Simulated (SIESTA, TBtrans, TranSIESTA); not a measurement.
**Green-function transport: ethenedithiolate between two Cu chains**

How does ethenedithiolate between two Cu chains carry current as the voltage rises? The current runs along the third cell vector; the first and last atoms are layers of the leads.

Program: SIESTA 5.4.2, TranSIESTA 5.4.2 and TBtrans 5.4.2. Level of theory: PBE, numerical atomic orbitals (SZP), PseudoDojo norm-conserving files converted to PSML; Green functions with half-infinite leads, in the first sound run; inputs show where later runs differ. Results are calculated unless marked as measured.

In doubt: a PseudoDojo file used here is known to give poor structures and forces, which bears on pressures, cells, forces and phonons.

## 1. Starting point

The cell holds 18 atoms: 12 Cu, 2 S, 2 H and 2 C. Cell: a = 9.395 Å, b = 9.000 Å, c = 33.055 Å, α = 90.0°, β = 90.0°, γ = 90.0°. Regions: left electrode layer, 4 atoms (4 Cu); scattering region, 10 atoms (4 Cu, 2 S, 2 H and 2 C); right electrode layer, 4 atoms (4 Cu). Vacuum lies along a and b. The structure's axis is c.

Structure file:

```xyz
18
Lattice="9.3947 0.0000 0.0000 0.0000 9.0000 0.0000 0.0000 0.0000 33.0554" Properties=species:S:1:pos:R:3
Cu    4.6973    4.5000    1.1500
Cu    4.6973    4.5000    3.4500
Cu    4.6973    4.5000    5.7500
Cu    4.6973    4.5000    8.0500
Cu    4.6973    4.5000   10.3500
Cu    4.6973    4.5000   12.6500
S     3.5791    4.5000   14.6713
H     6.1447    4.5000   15.9928
C     4.0561    4.5000   16.3351
C     5.3385    4.5000   16.7202
H     3.2500    4.5000   17.0626
S     5.8156    4.5000   18.3841
Cu    4.6973    4.5000   20.4054
Cu    4.6973    4.5000   22.7054
Cu    4.6973    4.5000   25.0054
Cu    4.6973    4.5000   27.3054
Cu    4.6973    4.5000   29.6054
Cu    4.6973    4.5000   31.9054
```

## 2. The electrode

First the electrode alone: a periodic run of one principal layer, saved for the self-energies. Its Fermi level is the reference for all that follows.

ELEC.fdf

```
SystemLabel ELEC
NumberOfAtoms 4
NumberOfSpecies 4
%block ChemicalSpeciesLabel
  1 29 Cu
  2 16 S
  3 1 H
  4 6 C
%endblock ChemicalSpeciesLabel
LatticeConstant 1.0 Ang
%block LatticeVectors
  9.394686 0.000000 0.000000
  0.000000 9.000000 0.000000
  0.000000 0.000000 9.200000
%endblock LatticeVectors
AtomicCoordinatesFormat Ang
%block AtomicCoordinatesAndAtomicSpecies
  4.697343 4.500000 1.150000 1
  4.697343 4.500000 3.450000 1
  4.697343 4.500000 5.750000 1
  4.697343 4.500000 8.050000 1
%endblock AtomicCoordinatesAndAtomicSpecies
XC.Functional GGA
XC.Authors PBE
PAO.BasisSize SZP
PAO.EnergyShift 0.01 Ry
PAO.SplitNorm 0.15
Mesh.Cutoff 300 Ry
ElectronicTemperature 300 K
Spin non-polarized
MaxSCFIterations 200
SCF.MustConverge true
SCF.DM.Tolerance 0.0001
SCF.H.Tolerance 0.001 eV
SCF.Mixer.Method Pulay
SCF.Mixer.Weight 0.1
SCF.Mixer.History 10
WriteMullikenPop 1
%block kgrid.MonkhorstPack
  1 0 0 0.0
  0 1 0 0.0
  0 0 34 0.0
%endblock kgrid.MonkhorstPack
Diag.ParallelOverK true
TS.HS.Save true
TS.DE.Save true
```

Launch:

```sh
$ OMP_NUM_THREADS=1 mpirun -n 2 siesta ELEC.fdf > main.lead.out
```

What it wrote:

```text
[set-up: chosen lines alone; mixer, timer, moment and ruler lines and repeats of a warning are left out throughout]
                           *  WELCOME TO SIESTA  *
reinit: Reading from file ELEC.fdf
reinit: System Label: ELEC
Semicore shell(s) with  8 electrons included in the valence for Cu
%block PAO.Basis                 # Define Basis set
# WARNING: This information might be incomplete!
Cu                    5                    # Species label, number of l-shells
 n=3   0   1                         # n, l, Nzeta
   2.152
   1.000
 n=4   0   1                         # n, l, Nzeta
   6.292
   1.000
 n=3   1   1                         # n, l, Nzeta
   2.384
   1.000
 n=4   1   1                         # n, l, Nzeta
   6.292
   1.000
 n=3   2   1                         # n, l, Nzeta
   4.057
   1.000
S                     2                    # Species label, number of l-shells
 n=3   0   1                         # n, l, Nzeta
   4.449
   1.000
 n=3   1   1 P   1                   # n, l, Nzeta, Polarization, NzetaPol
   5.501
   1.000
H                     1                    # Species label, number of l-shells
 n=1   0   1 P   1                   # n, l, Nzeta, Polarization, NzetaPol
   5.233
   1.000
C                     2                    # Species label, number of l-shells
 n=2   0   1                         # n, l, Nzeta
   4.484
   1.000
 n=2   1   1 P   1                   # n, l, Nzeta, Polarization, NzetaPol
   5.436
   1.000
%endblock PAO.Basis
siesta: System type = chain
initatomlists: Number of atoms, orbitals, and projectors:      4    52    72
redata: Spin configuration                          = none
redata: Mesh Cutoff                                 =   300.0000 Ry
redata: Max. number of SCF Iter                     =      200
Total number of electrons:    76.000000
siesta: k-grid: Number of k-points = 18
Attempting to read DM from file... Failed...
InitMesh: MESH = 100 x 96 x 96 = 921600
InitMesh: Mesh cutoff (required, used) =   300.000   300.932 Ry
[...]
iscf     Eharris(eV)        E_KS(eV)     FreeEng(eV)     dDmax    Ef(eV) dHmax(eV)
   scf:    1   -20080.650100   -20444.344902   -20444.424247  1.035280  2.244687 53.499941
   scf:    2   -20678.881564   -20613.104234   -20613.141210  0.675591 -1.404718  9.788059
   scf:    3   -20620.030058   -20617.148569   -20617.188923  0.108508 -2.256395  4.590024
   scf:    4   -20616.520205   -20617.848423   -20617.858362  0.160676 -3.542025  2.638227
   scf:    5   -20618.147159   -20618.006007   -20618.023560  0.014505 -3.381808  1.996407
   scf:    6   -20618.241280   -20618.214267   -20618.246383  0.050558 -2.947716  0.093688
   scf:    7   -20618.212101   -20618.213253   -20618.245603  0.001434 -2.936651  0.151374
   scf:    8   -20618.215344   -20618.215137   -20618.246727  0.005481 -2.975247  0.050186
mix: Pulay -- inversion failed, > SVD [rank/size] 4 / 7
   scf:    9   -20618.214815   -20618.215033   -20618.246868  0.001282 -2.965254  0.002109
   scf:   10   -20618.215058   -20618.215046   -20618.246868  0.000042 -2.965614  0.000390
SCF Convergence by DM+H criterion
max |DM_out - DM_in|         :     0.0000423783
max |H_out - H_in|      (eV) :     0.0003902672
SCF cycle converged after 10 iterations
[...]
siesta: E_KS(eV) =           -20618.2150
[...]
Max    0.000000    constrained
[...]
siesta: Final energy (eV):
siesta:  Band Struct. =   -2769.615478
siesta:       Kinetic =    9549.184336
siesta:       Hartree =   17658.168324
siesta:         Edftu =       0.000000
siesta:       Eso     =       0.000000
siesta:    Ext. field =       0.000000
siesta:         Exch. =   -2421.655030
siesta:         Corr. =    -123.600662
siesta:     Bulk bias =       0.000000
siesta:   Exch.-corr. =   -2545.255692
siesta:  Ion-electron =  -45002.802150
siesta:       Ion-ion =    -277.509863
siesta:       Ekinion =       0.000000
siesta: D3 dispersion =       0.000000
siesta:         Total =  -20618.215046
siesta:         Fermi =      -2.965614
[...]
WARNING: BASIS_ENTHALPY and BASIS_HARRIS_ENTHALPY files are deprecated. They will be removed in future releases.
[...]
Mulliken Atomic Populations:
Atom #   charge [q] valence [e]  Species
     1     0.000000   19.000000  Cu
     2     0.000000   19.000000  Cu
     3    -0.000000   19.000000  Cu
     4     0.000000   19.000000  Cu
--------------------
 Total    -0.000000
[...]
Job completed
Job completed
```

Elapsed: 5.4 s, on 2 MPI ranks of Arm Neoverse V2, shared host; peak memory 0.44 GiB.

Numbers from this step:

```yaml
free_energy: -20618.2469 eV
fermi_energy: -2.966 eV
orbitals: 52
largest_coupling_past_the_next_principal_layer: 0 eV
```

SIESTA lists orbital radii in bohr. The longest on the lead's atoms, 6.29 bohr, is 3.33 Å, so two such orbitals overlap up to 6.66 Å; the nearest atoms of layers two apart are 11.50 Å apart. The projectors of the pseudopotentials let the Hamiltonian reach a little farther than the overlap.

A principal layer may touch only the next one. The stored Hamiltonian has no element past the next layer.

(Continued in part 2 of 5.)

[Logs are printed without paths, hosts, clocks, repeated set-up lines and the standing remarks that a program may print on its own settings, such as how far it seeks lower states.]

[Hosts, paths, dates, database ids (printed as entryN), source tags and the programs' standing remarks are cut or masked in the printed files.]

[The hand estimate by Mott's formula is printed only where it lies within 25 % of the full integral.]
